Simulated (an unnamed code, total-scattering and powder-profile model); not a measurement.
# Cell from a noisy scan: CrFeSiN

Simulated profile: kinematic lines, pseudo-Voigt shape with a Gaussian part from the instrument and a Lorentzian part 0.9λ/(D cos θ) + 4ε tan θ from the sample; no absorption or asymmetry.

Set-up: X-rays of λ = 0.4592 Å; 2° to 20° in steps of 0.003°; instrument width H² = U tan²θ + V tan θ + W with U = 0.00154, V = -0.000113, W = 0.000177 deg²; strongest peak 30000 counts, Poisson noise, background 0.5 % of it at low angle. The phase is pure CrFeSiN. The structure is made up (other elements in a known structure type) and was relaxed with DFT (PBE) in that symmetry; it need not be stable. Peaks picked from the smoothed scan:

| 2θ (°) | height | FWHM (°) |
| --- | --- | --- |
| 2.225 | 3.0 | 0.047 |
| 4.445 | 23.8 | 0.052 |
| 8.896 | 3.2 | 0.062 |
| 10.823 | 19.0 | 0.065 |
| 11.050 | 8.9 | 0.054 |
| 12.723 | 100.0 | 0.068 |
| 13.362 | 15.0 | 0.067 |
| 14.025 | 6.1 | 0.069 |
| 17.224 | 14.1 | 0.077 |
| 18.800 | 18.5 | 0.083 |
| 19.029 | 3.9 | 0.051 |
| 19.330 | 1.2 | 0.068 |

Picked widths are read at half the prominence, so those of peaks with close neighbours or at the end of the range are artefacts.

Q: What cell do the peaks give, and how far can it be trusted?

On hexagonal axes (1/d² = 4(h² + hk + k²)/(3a²) + l²/c²) the peaks free of neighbours at other d are 2.225° = 001, 4.445° = 002, 8.896° = 004, 10.823° = 100, 11.050° = 101, 12.723° = 103, 13.362° = 006, 14.025° = 014, 17.224° = 106, 18.800° = 110, 19.029° = 107. Least squares on the picked positions gives a = 2.8114 Å, c = 11.8408 Å, r.m.s. 0.0015° in 2θ. The other picked peaks are weak, overlap or lie at the end of the range, and are left out of the fit.

The simulation used a = 2.8114 Å, c = 11.8413 Å in P-3m1, with crystallites of 60 nm and microstrain 0.001; 12 lines above 0.2 % of the strongest lie in the range and 12 maxima were picked. The fitted edges miss the true ones by up to 0.0005 Å.

In the true structure no condition holds for general hkl: the lattice is primitive. The space group sets no further condition on zones or rows. Absences alone leave P3, P-3, P312, P321, P3m1, P31m, P-31m, P-3m1, P6, P-6, P6/m, P622, P6mm, P-6m2, P-62m and P6/mmm; intensities must choose among them.

The run (unnamed code, cell relaxation, PBE, spin-polarised, CrFeSiN, 8 atoms, k-mesh 11×11×3, cutoff 420 eV) took 86 s on 4 threads of Intel Xeon Platinum 8581C at 2.10GHz (Emerald Rapids), shared host.

[A formula made up here can match a known compound.]
